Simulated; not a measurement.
# TaN/AlN/NbN: conductance against the thickness of the layer, part 3 of 7

Wanted: T(E), the conductance and its decay constant for TaN/AlN/NbN. The lower electrode is TaN rock salt(111), the upper one NbN rock salt(111); the barrier is AlN zinc blende(111) (whole bilayers). In the first transport cell, after relaxation, the nearest pair of electrode and barrier is Ta–N at 2.07 Å, along the normal, at the lower face and N–Al at 1.89 Å, along the normal, at the upper one. All share a net of side 3.118 Å, which strains the lower electrode by -0.2 %, the upper one by -0.2 % and the barrier by +0.2 %, against typed lattice constants near PBE's. The first steps treat the bulk electrodes alone.

PBE DFT, plane waves, PAW files (the session's first sound run).

So far. Step 4 (Relaxation): The largest force component on a free atom ends at 0.025 eV/Å. The work functions of the outer faces are 5.66 and 4.59 eV.

## (5) T(E) of the junction

This step: PBE DFT, plane waves, PAW files; ballistic transmission by layer matching between semi-infinite leads.

System of this step: TaN/AlN/NbN. The cell holds 36 atoms: 8 Ta, 18 N, 3 Al and 7 Nb. Cell: a = 3.118 Å, b = 3.118 Å, c = 59.345 Å, α = 90.0°, β = 90.0°, γ = 120.0°. Regions: left electrode, 15 atoms (8 Ta and 7 N); barrier, 6 atoms (3 N and 3 Al); right electrode, 15 atoms (8 N and 7 Nb). Vacuum lies along c.

The relaxed core is set between ideal electrode layers (this cell holds 6 atomic planes between the electrodes; where that differs from the relaxed slab, whole periods were copied in or cut out without a new relaxation), which the solver continues as semi-infinite leads. A wide energy window on a coarse mesh (12×12) shows where the Fermi level lies against the barrier's bands; the projected density of states shows how far the metals' states reach in.

The input, input.yaml:

```yaml
crystal:
  lattice:
    - [3.118, 0.0, 0.0]
    - [-1.559, 2.700267209, 0.0]
    - [0.0, 0.0, 59.3446927177]
  atoms:
    - { symbol: Ta, position: [0.33333333, 0.66666667, 0.1179549456] }
    - { symbol: "N", position: [0.66666667, 0.33333333, 0.1394706068] }
    - { symbol: Ta, position: [0.0, 0.0, 0.160986268] }
    - { symbol: "N", position: [0.33333333, 0.66666667, 0.1825019292] }
    - { symbol: Ta, position: [0.66666667, 0.33333333, 0.2040175903] }
    - { symbol: "N", position: [0.0, 0.0, 0.2255332515] }
    - { symbol: Ta, position: [0.33333333, 0.66666667, 0.2470489127] }
    - { symbol: "N", position: [0.66666667, 0.33333333, 0.2685645739] }
    - { symbol: Ta, position: [0.0, 0.0, 0.2900802351] }
    - { symbol: "N", position: [0.33333333, 0.66666667, 0.3115958963] }
    - { symbol: Ta, position: [0.66666667, 0.33333333, 0.3331115575] }
    - { symbol: "N", position: [0.0, 0.0, 0.3546272187] }
    - { symbol: Ta, position: [0.33333333, 0.66666667, 0.3761428799] }
    - { symbol: "N", position: [0.66666667, 0.33333333, 0.3976585411] }
    - { symbol: Ta, position: [0.0, 0.0, 0.4205161639] }
    - { symbol: "N", position: [0.0, 0.0, 0.4554132932] }
    - { symbol: Al, position: [0.33333333, 0.66666667, 0.4651630405] }
    - { symbol: "N", position: [0.33333333, 0.66666667, 0.4974285478] }
    - { symbol: Al, position: [0.66666667, 0.33333333, 0.5080043387] }
    - { symbol: "N", position: [0.66666667, 0.33333333, 0.540226168] }
    - { symbol: Al, position: [0.0, 0.0, 0.5506827786] }
    - { symbol: "N", position: [0.0, 0.0, 0.5825317715] }
    - { symbol: Nb, position: [0.33333333, 0.66666667, 0.6017090647] }
    - { symbol: "N", position: [0.66666667, 0.33333333, 0.6232733716] }
    - { symbol: Nb, position: [0.0, 0.0, 0.6448376785] }
    - { symbol: "N", position: [0.33333333, 0.66666667, 0.6664019854] }
    - { symbol: Nb, position: [0.66666667, 0.33333333, 0.6879662923] }
    - { symbol: "N", position: [0.0, 0.0, 0.7095305992] }
    - { symbol: Nb, position: [0.33333333, 0.66666667, 0.7310949061] }
    - { symbol: "N", position: [0.66666667, 0.33333333, 0.752659213] }
    - { symbol: Nb, position: [0.0, 0.0, 0.7742235199] }
    - { symbol: "N", position: [0.33333333, 0.66666667, 0.7957878268] }
    - { symbol: Nb, position: [0.66666667, 0.33333333, 0.8173521337] }
    - { symbol: "N", position: [0.0, 0.0, 0.8389164406] }
    - { symbol: Nb, position: [0.33333333, 0.66666667, 0.8604807475] }
    - { symbol: "N", position: [0.66666667, 0.33333333, 0.8820450544] }
kpoints:
  mp_grid: { grid: [12, 12, 1] }
scf:
  occupations: { method: fermi_dirac, width: 0.1 }
  max_iter: 150
hamiltonian:
  xc: pbe
output:
  transmission:
    kmesh: [12, 12]
    e_range: [-3, 3]
    de: 0.1
    leads: [[6, 8], [28, 30]]
  dos: { projected: true, e_range: [-6, 5], de: 0.05 }
  write_potential: true
  write_density: true
  volumetric_format: npy
  elf: true
```

Started as:

```sh
$ dft run input.yaml --threads 4 --pin off --max-ram 12288MiB --backend cpu --events-out ev --progress --plain --runs-dir out
```

Numbers of over 12 decimals in the logs are rounded to 6 here.

Log:

```text
[...]
Crystal: 36 atoms, lattice volume = 499.649 Å³
Basis set: ecut = 420 eV, 9691 PW (Γ)
Bands: 183, of which v1, the nominal top of the filled ones, is band 147 counted from 1 (146 counted from 0)
Symmetry: 6 space group operations
[...]
k-points: 19 of 144 (time reversal used)
[...]
SCF iter   1: F=—  HF=-119881.304014 eV  |F-HF|=—  |Δ(HF+E_count)|=         —  Δρ=2.13e-2  dr2=5.86e2  ethr=1.77e-3  ⟨swp⟩=7.7  Hψ=16296  notcnv=0  defer=1
[...]
SCF iter  10: F=-119879.890056 eV  HF=-119879.890056 eV  |F-HF|=9.81e-9  |Δ(HF+E_count)|=   9.88e-9  Δρ=5.97e-7  dr2=1.21e-8  ethr=3.40e-11  ⟨swp⟩=11.8  Hψ=9703  notcnv=0
SCF 1 converged in 10 iterations: F = -119879.890056 eV  dr2 = 1.21e-8
[...]
transmission: 108 of 1045 steps passed
transmission: 210 of 1045 steps passed
[...]
transmission: 1045 of 1045 steps passed
WARN: The output density's exchange-correlation potential varies sharply where the density is thin. Do not read a vacuum level from v_tot or v_xc, or from such a field of the output density. On a cell that repeats whose density bears no net charge and no dipole along the vacuum's axis use v_es (v_loc + v_h of the components); under efield.dipole_correction with no amplitude use v_es + v_field, which holds any externa [...]
SCF converged after 10 iterations
Free energy (F): -119879.890056 eV
[...]
Internal energy: -119879.407570 eV  (E = F + TS)
E sigma→0 (E₀):  -119879.648813 eV
Entropy (-TS):   -0.482486 eV (-13.402 meV/atom)
Fermi energy:    13.147357 eV
[...]
--- Band table (eV; the first three rows and the last of 19) ---
  k-point 0: bands = [... 143 lower, 11.9297, 11.9297, 12.0857, 12.1640, 12.1666, 12.1666, 12.4099, 12.4099, ... 32 higher]
  k-point 1: bands = [... 143 lower, 11.9797, 12.1762, 12.2014, 12.3249, 12.3730, 12.4280, 12.4426, 12.6287, ... 32 higher]
  k-point 2: bands = [... 143 lower, 12.2858, 12.3635, 12.3640, 12.5340, 12.6516, 12.8327, 12.8856, 12.9421, ... 32 higher]
  k-point 18: bands = [... 143 lower, 12.9236, 12.9704, 13.1251, 13.1936, 13.3000, 13.6316, 13.6679, 13.6782, ... 32 higher]
--- Transmission ---
  basis      : 73 plane waves across, 55 finite elements along
  points     : 19, standing for a mesh of 12 x 12
  energies   : 61 from -3.000000 to 3.000000 eV about the Fermi level, 0.100000 eV apart; the leads are filled to 0.000000 eV, and channels, transmission and decay are at 0.000000 eV
  crystal 0  : Ta1N1, at the sites [6, 8], period 2.5537 Å, over 17.88 Å; its Hamiltonian steps by up to 18.3 meV
    offset         : up to 0.0000 Å between an atom of the period and one for which it stands
    channels       : 1.875000e0 a spin
    conductance    : none, the energies end too early or step too widely for 300 K: set another output.transmission.e_range or a lower de, or, where they end at an eighth of basis.ecutwfc, a higher one
    slowest decay  : 0.0270 /Å at (0.3333, 0.3333)
  crystal 1  : Nb1N1, at the sites [28, 30], period 2.5595 Å, over 17.92 Å; its Hamiltonian steps by up to 24.3 meV
[...]
channels       : 1.763889e0 a spin
[...]
slowest decay  : 0.0009 /Å at (0.2500, 0.1667)
  junction   : crystal 0 to crystal 1, 17.09 to 43.26 Å
    transmission   : 2.463154e-3 a spin
[...]
```

Elapsed: 2.6 min, on 4 threads of Intel Xeon Platinum 8259CL at 2.50GHz (Skylake/Cascade Lake), shared host; peak memory 3.3 GiB.

This step gave:

```
free energy                                         : -119879.8901 eV
Fermi energy                                        : 13.15 eV
level to which the leads are filled                 : 0 eV from the Fermi level
transmission at the Fermi level (a spin, zone mean) : 0.002463
channels of the lower lead                          : 1.875
channels of the upper lead                          : 1.764
potential step in the lower lead                    : 18.3 meV
potential step in the upper lead                    : 24.3 meV
```

One spin. Transmission, zone mean against energy, zero at the Fermi level:

```csv
energy (eV),"transmission, zone mean"
-3.00,0.122
-2.90,0.128
-2.80,0.105
-2.60,0.0237
-2.40,0.00798
-2.20,0.00437
-2.00,0.00287
-1.80,0.00172
-1.60,0.00122
-1.30,9.2e-4
-1.10,6.7e-4
-0.90,5.3e-4
-0.70,5.6e-4
-0.50,7.8e-4
-0.30,0.00139
-0.10,0.00130
0.00,0.00246
0.10,0.00549
0.30,0.00118
0.50,9.3e-4
0.70,5.7e-4
0.90,7.9e-4
1.10,6.6e-4
1.30,9.1e-4
1.60,0.00189
1.80,0.00145
2.00,0.00190
2.20,0.00307
2.40,0.00826
2.60,0.0821
2.80,0.0377
3.00,0.0225
```

One spin. Open channels, zone mean against energy, zero at the Fermi level:

```csv
energy (eV),lower lead,upper lead
-3.00,0.646,0.396
-2.80,0.729,0.646
-2.60,0.729,0.729
-2.40,0.854,0.729
-2.20,0.938,0.854
-2.00,1.12,0.938
-1.80,1.25,1.04
-1.60,1.33,1.21
-1.30,1.42,1.33
-1.10,1.46,1.33
-0.90,1.58,1.46
-0.70,1.67,1.54
-0.50,1.67,1.67
-0.30,1.88,1.88
-0.10,1.88,1.97
0.00,1.88,1.76
0.10,1.93,1.93
0.30,1.93,1.89
0.50,1.72,2.06
0.70,2.06,2.18
0.90,2.39,2.35
1.10,2.39,2.26
1.30,2.60,2.56
1.60,2.81,2.69
1.80,3.23,2.44
2.00,3.15,2.24
2.20,2.71,1.87
2.40,2.71,1.58
2.60,2.33,1.53
2.80,2.21,0.993
3.00,2.33,1.33
```

Transmission over k1 and k2. At 0.0000 eV from the Fermi level.

Ten even steps from '_' (0.00 × 1e-2) to '@' (1.70 × 1e-2):
```
::@@..____..@@::::....::
--....______....--..__..
____________________....
--__________________--::
::..________________..::
::@@..______..______..@@
::::..________________..
--::--__________________
__....__________________
--..__..--....______....
::::....::::@@..____..@@
::::--__--::::::--__--::
```
Columns: k1 (b1) from -0.5 to 0.417; rows upwards: k2 (b2) from -0.5 to 0.417.

Open channels of the lower lead over k1 and k2. At 0.0000 eV from the Fermi level.

Values, 12 rows by 12 columns:
```
1.00 1.00 2.00 2.00 2.00 2.00 1.00 1.00 1.00 2.00 2.00 1.00
1.00 2.00 1.00 2.00 1.00 2.00 1.00 2.00 1.00 2.00 0.00 2.00
2.00 2.00 2.00 3.00 3.00 3.00 3.00 2.00 2.00 2.00 2.00 2.00
1.00 2.00 1.00 3.00 3.00 3.00 3.00 3.00 1.00 2.00 1.00 1.00
1.00 2.00 2.00 3.00 3.00 3.00 3.00 3.00 3.00 2.00 2.00 1.00
1.00 1.00 1.00 3.00 3.00 3.00 3.00 3.00 3.00 3.00 1.00 1.00
1.00 1.00 2.00 2.00 3.00 3.00 3.00 3.00 3.00 3.00 2.00 2.00
1.00 1.00 1.00 2.00 1.00 3.00 3.00 3.00 3.00 3.00 1.00 2.00
2.00 2.00 2.00 2.00 2.00 2.00 3.00 3.00 3.00 3.00 2.00 2.00
1.00 2.00 0.00 2.00 1.00 2.00 1.00 2.00 1.00 2.00 1.00 2.00
1.00 1.00 2.00 2.00 1.00 1.00 1.00 2.00 2.00 2.00 2.00 1.00
1.00 1.00 1.00 2.00 1.00 1.00 1.00 1.00 1.00 2.00 1.00 1.00
```
Columns: k1 (b1) from -0.5 to 0.417; rows upwards: k2 (b2) from -0.5 to 0.417.

Open channels of the upper lead over k1 and k2. At 0.0000 eV from the Fermi level.

Ten even steps from '0' (0.00) to '9' (5.00):
```
224004222442
242424242404
404666640444
202666662022
244668866442
222668986622
224466886644
222026666620
444404666640
240424242424
224422240042
222422222422
```
Columns: k1 (b1) from -0.5 to 0.417; rows upwards: k2 (b2) from -0.5 to 0.417.

Projected DOS an atom over height of the atomic layer and energy from the Fermi level. Layers: Ta N Ta N Ta N Ta N Ta N Ta N Ta N Ta N Al N Al N Al N Nb N Nb N Nb N Nb N Nb N Nb N Nb N; projections on atoms miss part of the total, and the computed bands can run out at the top of the range; a column is the mean of 3 neighbouring layers, the last of those left over.

Ten even steps from '_' (0.01 states/eV) to '@' (1.76 states/eV), each cell a mean:
```
**--**--++____==**--**--
##==##====____==%%++%%--
++::==--==____--**==**--
==::--::--____::++::==::
==::--::--____::==--==::
--..::..--____::::..--..
--..::..--____::--::--..
==..::..--____..::..::..
==..::..::____..::..::..
::..::..::______::....::
::........______......++
::........______......==
..__..__..::::__..__..==
..______..====::______::
..______..++--++..____..
________..++----______++
__________==--::________
__________--::--__..____
__________--..::......__
__........--..::::----::
..::..::--::..==--------
----::----....**##@@##++
```
Columns: height of the atomic layer (Å) from 8.28 to 51.1 (not evenly spaced); rows upwards: energy from the Fermi level (eV) from -6 to 2.35.

Electrostatic potential energy in the ca plane at fractional y = 0.000, with atoms of Ta and N and Al and Nb within 0.2 Å of it. With pseudopotentials it is smooth inside the atoms' cores, unlike the true potential.

Ten even steps from '0' (-54 eV) to '9' (16 eV), each cell a mean:
```
14899999999998788787215999997300058999995126
78999999999999777799878889998632479999898778
98899999889999988999998778899887899988788998
88889998888999999999998667899999999987678998
88889998888999999999998767899998999987678998
99999999999999887899999888999865689998889999
46999999999998777788547999998510268999997448
03899999999997788776104899997200048999994005
```
Columns run along c (16.0 Å, from fractional 0.46 to 0.73 of the cell; values clipped at the 3rd and 97th percentile), rows up along a (3.1 Å). Atoms in or near the plane, at fractional coordinates: Al at (0.55, 0.00), N at (0.58, 0.00), Nb at (0.64, 0.00), N at (0.71, 0.00).

ELF in the ca plane at fractional y = 0.000, with atoms of Ta and N and Al and Nb within 0.2 Å of it. It is the smooth field of the valence electrons, not physical close to the nuclei.

Ten even steps from '0' (0.02) to '9' (0.85), each cell a mean:
```
48840000100011000299758731112775861111378569
99830124421125541168997311232378622221137986
77522478851247885113552221254222135421212442
11114799962257886100111342267421257522431111
44213689962257885101221232266311246522321221
99621356641146773136885211243245313321114774
89830011210023200289889521221588841211258888
16840000000010000299418731113862772112378238
```
Columns run along c (16.0 Å, from fractional 0.46 to 0.73 of the cell), rows up along a (3.1 Å). Atoms in or near the plane, at fractional coordinates: Al at (0.55, 0.00), N at (0.58, 0.00), Nb at (0.64, 0.00), N at (0.71, 0.00).

Valence density in the ca plane at fractional y = 0.000, with atoms of Ta and N and Al and Nb within 0.2 Å of it. It is the smooth field of the valence electrons, not physical close to the nuclei.

Values in e/Å³, 5 rows by 16 columns, each cell a mean:
```
1.9 0.2 0.1 0.1 0.1 0.1 0.3 2.1 0.8 0.2 1.1 3.9 0.6 0.2 0.9 2.0
0.4 0.2 0.3 0.2 0.2 0.4 0.1 0.4 0.5 0.4 0.4 0.7 0.4 0.4 0.4 0.4
0.2 0.2 0.5 0.3 0.3 0.4 0.1 0.1 0.6 0.6 0.4 0.3 0.5 0.6 0.5 0.3
0.7 0.1 0.2 0.2 0.2 0.3 0.2 0.7 0.5 0.3 0.5 1.4 0.4 0.3 0.5 0.7
2.3 0.2 0.1 0.1 0.1 0.1 0.4 2.7 1.0 0.2 1.4 4.6 0.7 0.2 1.2 2.6
```
Columns run along c (16.0 Å, from fractional 0.46 to 0.73 of the cell), rows up along a (3.1 Å). Atoms in or near the plane, at fractional coordinates: Al at (0.55, 0.00), N at (0.58, 0.00), Nb at (0.64, 0.00), N at (0.71, 0.00).

At the Fermi level the transmission is 0.0025, as a zone mean for one spin on this coarse mesh. At the Fermi level the layers of this cell's barrier hold from 0.0079 to 0.080 states an eV and atom. In the worse lead the potential repeats within 24.3 meV, which the program lets pass.

[end of part 3 of 7]

[Logs are printed without paths, hosts, clocks, repeated set-up lines and the standing remarks that a program may print on its own settings, such as how far it seeks lower states.]

[Hosts, paths, dates, database ids (printed as entryN), source tags and the programs' standing remarks are cut or masked in the printed files.]
